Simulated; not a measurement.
```
! title: The perfect Ni wire along [110], 4 atoms a period
! method: DFT PBE, plane waves, PAW; relaxation of a wire's period; PAW set soft_1 (and 1 further level or step)
! program: unnamed code
! settings of one run: cutoff 420 eV, 1×1×33 k-mesh, Fermi-Dirac occupations, smearing width 0.05 eV, collinear spin, PAW set soft 1, starting moments 0.8 0.8 0.8 0.8 μB
! cost: 2 runs, 63 s in all on 4 threads of Arm Neoverse V1, shared host (the runs of this entry)
! notes: The run is spin-polarised, with a total moment of 3.31 μB a cell (absolute 3.64). Values taken over the cell’s volume include its vacuum. No search over magnetic orders was made; another may lie lower.
! cell length, PBE: 2.374 Å
! absolute moment, PBE: 3.61 μB
! ballistic conductance by band crossings, a lower bound, PBE: 4 G₀
CELL_PARAMETERS angstrom
10.32000 0.00000 0.00000
0.00000 9.28900 0.00000
0.00000 0.00000 2.37389
ATOMIC_POSITIONS crystal
Ni 0.33226 0.50000 0.00000
Ni 0.66774 0.50000 0.00000
Ni 0.50000 0.37570 0.50000
Ni 0.50000 0.62430 0.50000
```

[Logs are printed without paths, hosts, clocks, repeated set-up lines and the standing remarks that a program may print on its own settings, such as how far it seeks lower states.]

[Hosts, paths, dates, database ids (printed as entryN), source tags and the programs' standing remarks are cut or masked in the printed files.]
